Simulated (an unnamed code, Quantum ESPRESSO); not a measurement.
# Charging 1T-SiSe2, 1 layer, part 4 of 5

Aim: potential against charge for 1T-SiSe2, 1 layer facing a metal electrode, and the capacitance that follows.

Quantum ESPRESSO 7.5; plane-wave DFT, LDA, GBRV ultrasoft pseudopotentials; geometry by the unnamed code with PAW datasets.

So far. Step 8 (SCF with pw.x: charge 0.064 e): The electrode's potential over the Fermi level goes from 8.277 to 10.747 eV, the far face's from 5.895 to 5.952 eV. Step 8 (SCF with pw.x: charge 0.064 e): Gauss's law asks for a slope of 180.95 q/A = 1.087 eV/Å in the gap; the run gives 1.085.

## Step 10: Ground state: between two electrodes with a field of 0.004 Ry/bohr

bc2 puts electrodes at both ends of the cell; esm_efield times the cell length sets the bias between them, and the slab stays neutral.

The input, bc2.in:

```
&control
  prefix = 'bc2'
  outdir = './out'
  pseudo_dir = './pseudo'
  calculation = 'scf'
  tprnfor = .true.
/
&system
  ibrav = 0
  nat = 3
  ntyp = 2
  ecutwfc = 40
  ecutrho = 200
  occupations = 'smearing'
  smearing = 'fd'
  degauss = 0.004
  assume_isolated = 'esm'
  esm_bc = 'bc2'
  esm_efield = 0.004
/
&electrons
  conv_thr = 1e-07
  mixing_beta = 0.4
  electron_maxstep = 120
  mixing_mode = 'local-TF'
/
ATOMIC_SPECIES
  Se  78.9710  se_lda_v1.uspp.F.UPF
  Si  28.0850  si_lda_v1.uspp.F.UPF
CELL_PARAMETERS angstrom
  3.50794888298888 -0.00000000000000 -0.00000000000000
  -1.75397444149444 3.03797284784562 0.00000000000000
  -0.00000000000000 0.00000000000000 17.80804977810000
ATOMIC_POSITIONS crystal
  Se  0.666666666667 0.333333333333 -0.080679001962
  Si  0.000000000000 0.000000000000 0.000000114052
  Se  0.333333333333 0.666666666667 0.080679001962
K_POINTS automatic
  30 30 1 0 0 0
```

Command:

```
> OMP_NUM_THREADS=1 mpirun -n 4 pw.x -nk 4 -in bc2.in > bc2.out
```

The program printed:

```text
[banner, memory and clock lines left out]
Program PWSCF v.7.5 starts
[citation notice left out]

[...]
Message from routine setup:
[...]
bravais-lattice index     =            0
     lattice parameter (alat)  =       6.6291  a.u.
     unit-cell volume          =    1280.7080 (a.u.)^3
     number of atoms/cell      =            3
     number of atomic types    =            2
     number of electrons       =        16.00
     number of Kohn-Sham states=           12
     kinetic-energy cutoff     =      40.0000  Ry
     charge density cutoff     =     200.0000  Ry
     scf convergence threshold =      1.0E-07
     mixing beta               =       0.4000
     number of iterations used =            8  local-TF  mixing
     Exchange-correlation= SLA  PZ   NOGX NOGC
                           (   1   1   0   0   0   0   0)

     Effective Screening Medium Method
     Boundary Conditions: Metal-Slab-Metal
     total charge in unit cell        =   0.0000
     field strength                   =   0.0040 Ry/a.u.
     grid points for fit at edges     =        4

[...]
PseudoPot. # 1 for Se read from file:
     ./pseudo/se_lda_v1.uspp.F.UPF
     Pseudo is Ultrasoft + core correction, Zval =  6.0
     Generated by new atomic code, or converted to UPF format
     Using radial grid of  877 points,  6 beta functions with:
                l(1) =   0
                l(2) =   0
                l(3) =   1
                l(4) =   1
                l(5) =   2
                l(6) =   2
     Q(r) pseudized with  8 coefficients,  rinner =    1.300   1.300   1.300
                                                       1.300   1.300

     PseudoPot. # 2 for Si read from file:
     ./pseudo/si_lda_v1.uspp.F.UPF
     Pseudo is Ultrasoft + core correction, Zval =  4.0
     Generated by new atomic code, or converted to UPF format
     Using radial grid of  899 points,  6 beta functions with:
                l(1) =   0
                l(2) =   0
                l(3) =   1
                l(4) =   1
                l(5) =   2
                l(6) =   2
     Q(r) pseudized with  8 coefficients,  rinner =    0.900   0.900   0.900
                                                       0.900   0.900

     atomic species   valence    mass     pseudopotential
     Se                6.00    78.97100     Se( 1.00)
     Si                4.00    28.08500     Si( 1.00)

      6 Sym. Ops. (no inversion) found

[...]
number of k points=    91  Fermi-Dirac smearing, width (Ry)=  0.0040
[...]
Dense  grid:    61105 G-vectors     FFT dimensions: (  30,  30, 160)

     Smooth grid:    43833 G-vectors     FFT dimensions: (  27,  27, 135)

     Initial potential from superposition of free atoms

     starting charge      15.9993, renormalised to      16.0000

     negative rho (up, down):  3.580E-04 0.000E+00
     Starting wfcs are   12 randomized atomic wfcs

     Self-consistent Calculation

     iteration #  1     ecut=    40.00 Ry     beta= 0.40
     Davidson diagonalization with overlap
     ethr =  1.00E-02,  avg # of iterations =  4.1

     Threshold (ethr) on eigenvalues was too large:
     Diagonalizing with lowered threshold

     Davidson diagonalization with overlap
     ethr =  4.36E-04,  avg # of iterations =  8.5

     negative rho (up, down):  1.758E-04 0.000E+00

     total energy              =     -96.06532858 Ry
     estimated scf accuracy    <       0.04408327 Ry

     iteration #  2     ecut=    40.00 Ry     beta= 0.40
[...]
negative rho (up, down):  2.904E-05 0.000E+00

[...]
total energy              =     -96.06807422 Ry
     estimated scf accuracy    <       0.02152557 Ry

     iteration #  3     ecut=    40.00 Ry     beta= 0.40
[...]
negative rho (up, down):  2.965E-06 0.000E+00

[...]
total energy              =     -96.07295105 Ry
     estimated scf accuracy    <       0.00607566 Ry

     iteration #  4     ecut=    40.00 Ry     beta= 0.40
[...]
c_bands:  1 eigenvalues not converged
     c_bands:  1 eigenvalues not converged
     c_bands:  1 eigenvalues not converged
     c_bands:  1 eigenvalues not converged
     c_bands:  1 eigenvalues not converged
     c_bands:  1 eigenvalues not converged
     c_bands:  1 eigenvalues not converged
     c_bands:  1 eigenvalues not converged
     c_bands:  1 eigenvalues not converged
[...]
negative rho (up, down):  1.002E-06 0.000E+00

[...]
total energy              =     -96.07569343 Ry
     estimated scf accuracy    <       0.00199095 Ry

     iteration #  5     ecut=    40.00 Ry     beta= 0.40
[...]
c_bands:  1 eigenvalues not converged
     c_bands:  1 eigenvalues not converged
     c_bands:  1 eigenvalues not converged
     c_bands:  1 eigenvalues not converged
     c_bands:  1 eigenvalues not converged
     c_bands:  1 eigenvalues not converged
[...]
negative rho (up, down):  5.399E-07 0.000E+00

[...]
total energy              =     -96.07679153 Ry
     estimated scf accuracy    <       0.00069279 Ry

     iteration #  6     ecut=    40.00 Ry     beta= 0.40
[...]
c_bands:  1 eigenvalues not converged
     c_bands:  1 eigenvalues not converged
     c_bands:  1 eigenvalues not converged
     c_bands:  1 eigenvalues not converged
     c_bands:  2 eigenvalues not converged
     c_bands:  2 eigenvalues not converged
     c_bands:  1 eigenvalues not converged
     c_bands:  1 eigenvalues not converged
[...]
negative rho (up, down):  4.460E-07 0.000E+00

[...]
total energy              =     -96.07715172 Ry
     estimated scf accuracy    <       0.00023585 Ry

[...]
iteration # 12     ecut=    40.00 Ry     beta= 0.40
[...]
negative rho (up, down):  5.009E-04 0.000E+00

[...]
total energy              =     -96.07711561 Ry
     estimated scf accuracy    <       0.00000331 Ry

     iteration # 13     ecut=    40.00 Ry     beta= 0.40
[...]
negative rho (up, down):  4.874E-04 0.000E+00

[...]
total energy              =     -96.07711810 Ry
     estimated scf accuracy    <       0.00000093 Ry

     iteration # 14     ecut=    40.00 Ry     beta= 0.40
[...]
negative rho (up, down):  4.930E-04 0.000E+00

[...]
total energy              =     -96.07711636 Ry
     estimated scf accuracy    <       0.00000077 Ry

     iteration # 15     ecut=    40.00 Ry     beta= 0.40
[...]
negative rho (up, down):  4.844E-04 0.000E+00

[...]
End of self-consistent calculation

          k = 0.0000 0.0000 0.0000 (  5527 PWs)   bands (ev):

   -19.9260 -17.9884 -10.9965  -6.4377  -5.5093  -5.5093  -5.3127  -5.3127
    -2.9127  -1.6343  -0.7115  -0.7112

          k = 0.0000 0.0385 0.0000 (  5531 PWs)   bands (ev):

   -19.9119 -17.9787 -10.9921  -6.4322  -5.7578  -5.6443  -5.3271  -5.2122
    -2.7877  -1.5223  -0.7535  -0.6842

[...]
the Fermi energy is    -4.7746 ev

!    total energy              =     -96.07712078 Ry
     estimated scf accuracy    <       0.00000003 Ry
     smearing contrib. (-TS)   =      -0.00004733 Ry
     internal energy E=F+TS    =     -96.07707345 Ry

     The total energy is F=E-TS. E is the sum of the following terms:
     one-electron contribution =   -1159.00786081 Ry
     hartree contribution      =     581.37634413 Ry
     xc contribution           =     -62.93701848 Ry
     ewald contribution        =     544.49146172 Ry

     convergence has been achieved in  15 iterations

     negative rho (up, down):  4.844E-04 0.000E+00

     Forces acting on atoms (cartesian axes, Ry/au):

     atom    1 type  1   force =     0.00000000   -0.00000000    0.01430652
     atom    2 type  2   force =     0.00000000    0.00000000   -0.00136424
     atom    3 type  1   force =     0.00000000    0.00000000   -0.01310924

     Total force =     0.019452     Total SCF correction =     0.000218

[...]
```

Read from the output:

```
Fermi energy                                                   : -4.775 eV
slope of the potential below                                   : -0.1441 eV/Å
vacuum line at the lower end of the cell, over the Fermi level : 6.606 eV
slope of the potential above                                   : -0.1440 eV/Å
vacuum line at the upper end of the cell, over the Fermi level : 4.775 eV
```

Electrostatic potential energy of an electron; zero at the Fermi level, which the smearing puts inside the gap. Potential energy, planar mean against z:

```csv
z (Å),"potential energy, planar mean (eV)"
-8.5,6.55
-8.0,6.48
-7.5,6.40
-7.0,6.33
-6.5,6.26
-6.0,6.19
-5.5,6.12
-5.0,6.04
-4.5,5.97
-4.0,5.88
-3.5,5.73
-3.0,5.30
-2.5,3.61
-2.0,-3.22
-1.5,-13.7
-1.0,-8.84
-0.5,-6.24
0.0,-9.95
0.5,-6.26
1.0,-8.85
1.5,-13.8
2.0,-3.26
2.5,3.53
3.0,5.13
3.5,5.44
4.0,5.46
4.5,5.40
5.0,5.34
5.5,5.26
6.0,5.19
6.5,5.12
7.0,5.05
7.5,4.98
8.0,4.90
8.5,4.83
```

The set field of 0.103 V/Å over 17.8 Å is a bias of 1.83 V; the two ends of the cell differ by 1.83 eV. The slope in the vacuum is 0.144 eV/Å in size, more than the set field, because the slab carries little of the drop.

(Part 4 of 5 ends here.)

[Logs are printed without paths, hosts, clocks, repeated set-up lines and the standing remarks that a program may print on its own settings, such as how far it seeks lower states.]

[Hosts, paths, dates, database ids (printed as entryN), source tags and the programs' standing remarks are cut or masked in the printed files.]

[Maps of the electrostatic potential energy from the unnamed code leave out the sawtooth potential of an applied field or a dipole correction, so their vacuum need not be flat; planar profiles and work functions include it.]
